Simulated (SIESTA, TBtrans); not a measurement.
# 13 atomic layers of InAs(001), As-terminated, between Mo(100) leads (relaxed at zero bias, lead layers held): electron transport, part 2 of 2

A study of how the conductance of 13 atomic layers of InAs(001), As-terminated, between Mo(100) leads (relaxed at zero bias, lead layers held) changes with the level of theory. The current runs along the third cell vector; the first and last atoms are layers of the leads.

SIESTA 5.4.2 and TBtrans 5.4.2; PBE, numerical atomic orbitals (DZP), PseudoDojo norm-conserving files converted to PSML; other levels are named step by step (the session's first sound run).

So far, conductance (G₀): step 5 (T(E) at 0 V, case PBE, DZP, periodic) 0.101. Also open channels of the lead: step 5 3.32.

## Step 6: The junction at zero bias, case basis SZP

This step: PBE, numerical atomic orbitals (SZP), PseudoDojo norm-conserving files converted to PSML; periodic run of the junction (SIESTA 5.4.2).

Changed here: basis SZP. A smaller basis is cheaper as a rule and a larger one more complete; the conductance shows what that is worth. The electrode was run again at this level first.

The input, DEV.fdf:

```
SystemLabel DEV
NumberOfAtoms 39
NumberOfSpecies 3
%block ChemicalSpeciesLabel
  1 42 Mo
  2 33 As
  3 49 In
%endblock ChemicalSpeciesLabel
LatticeConstant 1.0 Ang
%block LatticeVectors
  4.468915 0.000000 0.000000
  0.000000 4.468915 0.000000
  0.000000 0.000000 40.586815
%endblock LatticeVectors
AtomicCoordinatesFormat Ang
%block AtomicCoordinatesAndAtomicSpecies
  0.000000 0.000000 0.790000 1
  2.234457 2.234457 0.790000 1
  2.234457 0.000000 2.370000 1
  0.000000 2.234457 2.370000 1
  0.000000 0.000000 3.950000 1
  2.234457 2.234457 3.950000 1
  2.234457 0.000000 5.530000 1
  0.000000 2.234457 5.530000 1
  -0.000000 -0.000000 7.088832 1
  2.234458 2.234458 7.149861 1
  2.234457 -0.000000 8.639971 1
  -0.000000 2.234457 8.591381 1
  -0.000000 -0.000000 9.997467 2
  2.234457 -0.000000 11.883567 3
  2.234457 2.234457 13.435379 2
  -0.000000 2.234457 14.984028 3
  -0.000000 -0.000000 16.485528 2
  2.234457 -0.000000 17.998534 3
  2.234457 2.234457 19.503320 2
  -0.000000 2.234458 21.007842 3
  -0.000000 0.000000 22.520796 2
  2.234457 0.000000 24.022496 3
  2.234457 2.234458 25.571567 2
  -0.000001 2.234457 27.125771 3
  -0.000001 -0.000000 29.019506 2
  2.234457 -0.000001 30.432412 1
  -0.000001 2.234457 30.384663 1
  0.000000 -0.000001 31.931239 1
  2.234457 2.234457 31.867390 1
  2.234462 0.000001 33.511553 1
  0.000001 2.234457 33.522139 1
  0.000000 0.000000 35.056815 1
  2.234457 2.234457 35.056815 1
  2.234457 0.000000 36.636815 1
  0.000000 2.234457 36.636815 1
  0.000000 0.000000 38.216815 1
  2.234457 2.234457 38.216815 1
  2.234457 0.000000 39.796815 1
  0.000000 2.234457 39.796815 1
%endblock AtomicCoordinatesAndAtomicSpecies
XC.Functional GGA
XC.Authors PBE
PAO.BasisSize SZP
PAO.EnergyShift 0.01 Ry
PAO.SplitNorm 0.15
Mesh.Cutoff 300 Ry
ElectronicTemperature 300 K
Spin non-polarized
MaxSCFIterations 200
SCF.MustConverge true
SCF.DM.Tolerance 0.0001
SCF.H.Tolerance 0.001 eV
SCF.Mixer.Method Pulay
SCF.Mixer.Weight 0.05
SCF.Mixer.History 10
WriteMullikenPop 1
%block kgrid.MonkhorstPack
  6 0 0 0.0
  0 6 0 0.0
  0 0 2 0.0
%endblock kgrid.MonkhorstPack
%block TS.Elecs
  Left
  Right
%endblock TS.Elecs
%block TS.Elec.Left
  HS ELEC.TSHS
  DM-init bulk
  chemical-potential Left
  semi-inf-direction -A3
  electrode-position 1
  bulk true
  Eta 0.0001 eV
  Out-of-core true
  tbt.Out-of-core false
%endblock TS.Elec.Left
%block TS.Elec.Right
  HS ELEC.TSHS
  DM-init bulk
  chemical-potential Right
  semi-inf-direction +A3
  electrode-position end -1
  bulk true
  Eta 0.0001 eV
  Out-of-core true
  tbt.Out-of-core false
%endblock TS.Elec.Right
%block TS.ChemPots
  Left
  Right
%endblock TS.ChemPots
%block TS.ChemPot.Left
  mu V/2
  contour.eq
    begin
      C-Left
      T-Left
    end
%endblock TS.ChemPot.Left
%block TS.Contour.C-Left
  part circle
  from -80.0 eV + V/2 to -10 kT + V/2
  points 40
  method g-legendre
%endblock TS.Contour.C-Left
%block TS.Contour.T-Left
  part tail
  from prev to inf
  points 10
  method g-fermi
%endblock TS.Contour.T-Left
%block TS.ChemPot.Right
  mu -V/2
  contour.eq
    begin
      C-Right
      T-Right
    end
%endblock TS.ChemPot.Right
%block TS.Contour.C-Right
  part circle
  from -80.0 eV - V/2 to -10 kT - V/2
  points 40
  method g-legendre
%endblock TS.Contour.C-Right
%block TS.Contour.T-Right
  part tail
  from prev to inf
  points 10
  method g-fermi
%endblock TS.Contour.T-Right
TS.Elecs.Neglect.Principal true
TS.Contours.Eq.Pole 2.5 eV
%block TS.Contours.nEq
  neq
%endblock TS.Contours.nEq
%block TS.Contour.nEq.neq
  part line
  from -|V|/2 - 5 kT to |V|/2 + 5 kT
  delta 0.02 eV
  method mid-rule
%endblock TS.Contour.nEq.neq
Diag.ParallelOverK true
SaveElectrostaticPotential true
DM.UseSaveDM true
SolutionMethod diagon
TS.HS.Save true
```

The run is started by

```sh
OMP_NUM_THREADS=1 mpirun -n 4 siesta DEV.fdf > szp.scf0.out
```

It took 4.8 min on 4 MPI ranks of Arm Neoverse V1, shared host; peak memory 1.5 GiB.

Numbers from this step:

```yaml
free_energy: -80732.6290 eV
fermi_energy: -3.496 eV
orbitals: 520
lead_step: 6.00e-4 eV
```

Counted from each run's Fermi level, the end layer's on-site energies lie 6.0e-4 eV from those of the bulk electrode, a small step on average. The largest force on an atom between the electrode layers is 0.51 eV/Å.

## Step 7: Transmission at zero bias, case basis SZP

This step: PBE, numerical atomic orbitals (SZP), PseudoDojo norm-conserving files converted to PSML; Hamiltonian of the periodic cell between leads' self-energies (TBtrans 5.4.2).

The input, TBT.fdf:

```
TS.Voltage 0 eV
TBT.HS DEV.TSHS
%block TBT.k
  12 0 0 0.0
  0 12 0 0.0
  0 0 1 0.0
%endblock TBT.k
%block TBT.Contour.line
  from -1.02 eV to 1.02 eV
  delta 0.04 eV
  method mid-rule
%endblock TBT.Contour.line
TBT.T.Bulk true
TBT.DOS.Gf true
TBT.T.Eig 0
TBT.Elecs.Eta 0.0001 eV
%include DEV.fdf
```

The run is started by

```sh
OMP_NUM_THREADS=1 mpirun -n 4 tbtrans TBT.fdf > szp.tbt0.out
```

The job ended after 2.2 min (4 MPI ranks; peak memory 0.22 GiB).

Numbers from this step:

| Item | Value |
| --- | --- |
| transmission at the Fermi level | 0.1084 |
| conductance | 0.09708 G₀ |
| conductance per area | 3.77e13 S/m² |

One spin. Table of transmission by energy, zero at the Fermi level:

energy (eV), transmission and a bar:
```
   -1.000      0.012 #
   -0.960      0.007 
   -0.880      0.004 
   -0.840      0.002 
   -0.800      0.002 
   -0.720      0.012 #
   -0.680      0.004 
   -0.640      0.008 #
   -0.560      0.004 
   -0.520      0.009 #
   -0.440      0.008 #
   -0.400      0.035 ###
   -0.360      0.005 
   -0.280      0.021 ##
   -0.240      0.020 ##
   -0.200      0.029 ##
   -0.120      0.078 #######
   -0.080      0.087 ########
   -0.040      0.130 ############
    0.000      0.108 ##########
    0.040      0.076 #######
    0.080      0.057 #####
    0.120      0.033 ###
    0.200      0.009 #
    0.240      0.006 
    0.280      0.017 #
    0.360      0.040 ###
    0.400      0.050 ####
    0.440      0.048 ####
    0.520      0.054 #####
    0.560      0.083 #######
    0.640      0.115 ##########
    0.680      0.141 #############
    0.720      0.121 ###########
    0.800      0.224 ####################
    0.840      0.282 ##########################
    0.880      0.306 ############################
    0.960      0.331 ##############################
    1.000      0.320 #############################
```

The conductance is 0.0971 G0, 4.3 % under that of the case PBE, DZP, periodic. That is a thermal mean; T at the Fermi level itself gives 0.108 G0, and T(E) is not smooth near it. Per area that is a resistance of 0.0265 Ω µm².

## Step 8: The ladder of levels

This step: transmission of one junction over levels of basis, functional and code, with cost (SIESTA post-processed).

The levels are set side by side. They share one geometry, unless a row names other leads, so they differ by the settings that each row names.

Times from shared hosts. Ladder, by row:

```csv
level,program,"T at E_F, sum over listed spins",conductance (G0),r.m.s. of T(E) from the first row,"core-minutes, all zero-bias steps"
"PBE, DZP, periodic",TBtrans,0.1198,0.1015,0,72.75
basis SZP,TBtrans,0.1084,0.09708,0.01258,29.17
```

1e-10 stands for smaller values and for energies where a level's lead has no channel. The transmission by energy, zero at the Fermi level:

```csv
energy (eV),"PBE, DZP, periodic",basis SZP
-1.000,0.0744,0.0117
-0.960,0.0116,0.00733
-0.880,0.0248,0.00385
-0.840,0.00365,0.00214
-0.800,0.00231,0.00210
-0.720,0.0136,0.0119
-0.680,0.00450,0.00363
-0.640,0.0238,0.00844
-0.560,0.00532,0.00385
-0.520,0.0119,0.00896
-0.440,0.0139,0.00849
-0.400,0.00852,0.0348
-0.360,0.00811,0.00500
-0.280,0.0236,0.0208
-0.240,0.0206,0.0195
-0.200,0.0317,0.0291
-0.120,0.0882,0.0776
-0.080,0.0979,0.0873
-0.040,0.131,0.130
0.000,0.120,0.108
0.040,0.0732,0.0757
0.080,0.0531,0.0565
0.120,0.0330,0.0331
0.200,0.0146,0.00915
0.240,0.00552,0.00630
0.280,0.0447,0.0170
0.360,0.0490,0.0398
0.400,0.0512,0.0496
0.440,0.0496,0.0483
0.520,0.0595,0.0539
0.560,0.0974,0.0827
0.640,0.112,0.115
0.680,0.128,0.141
0.720,0.125,0.121
0.800,0.234,0.224
0.840,0.283,0.282
0.880,0.312,0.306
0.960,0.330,0.331
1.000,0.311,0.320
```

## Step 9: Summary of results

| Property | Result |
| --- | --- |
| conductance, PBE, DZP, periodic | 0.101 G₀ |
| conductance, basis SZP | 0.0971 G₀ |
| largest force component left on a free atom in the relaxation shown, at its settings | 0.0752 eV/Å |

In words: The conductance is 0.101 G0 by PBE, DZP, periodic and spans 0.0971 (basis SZP) to 0.101 G0 (PBE, DZP, periodic) over the 2 levels of the ladder counted here; side tests aren't counted. So the choice hardly matters here. In the case PBE, DZP, periodic the junction passes 3.1 % of what the lead's channels allow. Among rungs that give a conductance the cost spans 29 to 73 core-minutes on shared hosts, where costs within about 30 % count as alike and the number of cycles enters too; among the ladder's rungs the cheapest within 10 % of the conductance by PBE, DZP, periodic is basis SZP, a match at the Fermi level that need not hold over the whole curve. In the case PBE, DZP, periodic T(E) doesn't run one way near the Fermi level; it lies from 0.053 to 0.13 within 0.08 eV. The transverse mesh and the energy step were not refined, so the conductance is not shown to be converged. The barrier is strained to the lead's lattice, with one termination and registry; semilocal functionals give it too small a gap. Of the session's 8 records, 1 is not shown: repeated electrode runs and relaxations, cycles of the same form as earlier ones, some side tests of settings, or summaries that rest on unsound runs.

[Logs are printed without paths, hosts, clocks, repeated set-up lines and the standing remarks that a program may print on its own settings, such as how far it seeks lower states.]

[Hosts, paths, dates, database ids (printed as entryN), source tags and the programs' standing remarks are cut or masked in the printed files.]
